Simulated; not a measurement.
### BiIr2Pb2, from a guessed structure to a relaxed one

It takes space group I4/mmm (No. 139, tetragonal). Conventional cell: a = 4.550 Å, b = 4.550 Å, c = 11.432 Å, α = 90.00°, β = 90.00°, γ = 90.00°. Bi has 8 Pb at 3.52 Å and 8 Ir at 3.65 Å nearest. Pb has 4 Ir at 2.68 Å and 1 Pb at 2.88 Å and 4 Bi at 3.52 Å nearest. Nearest to Ir lie 4 Pb at 2.68 Å and 4 Ir at 3.22 Å and 4 Bi at 3.65 Å. Farther neighbours are not listed.

- method: DFT, r2SCAN, plane-wave PAW, files of the set soft_1, scalar-relativistic, no spin, cell and ions relaxed at zero pressure; PAW set soft_1
- program: unnamed code
- settings: cutoff 500 eV, 8×8×8 k-mesh, Fermi-Dirac occupations, smearing width 0.05 eV, PAW set soft 1
- cost: 1 run, 48 s in all on 4 threads of Intel Xeon 6975P-C (Granite Rapids), shared host (the runs of this entry)
- notes: Spin-orbit coupling is left out, which can matter for elements this heavy. The runs have no spin, and magnetism wasn’t tested.
- space group, relaxed: I4/mmm
- conventional cell: a = 4.550, b = 4.550, c = 11.432 Å; α = 90.0°, β = 90.0°, γ = 90.0°
- volume per atom: 23.67 Å³ (guess 23.76)

BiIr2Pb2 relaxes to I4/mmm with a = 4.550, b = 4.550 and c = 11.432 Å. The guessed volume was near the relaxed one.

[Hosts, paths, dates, database ids (printed as entryN), source tags and the programs' standing remarks are cut or masked in the printed files.]
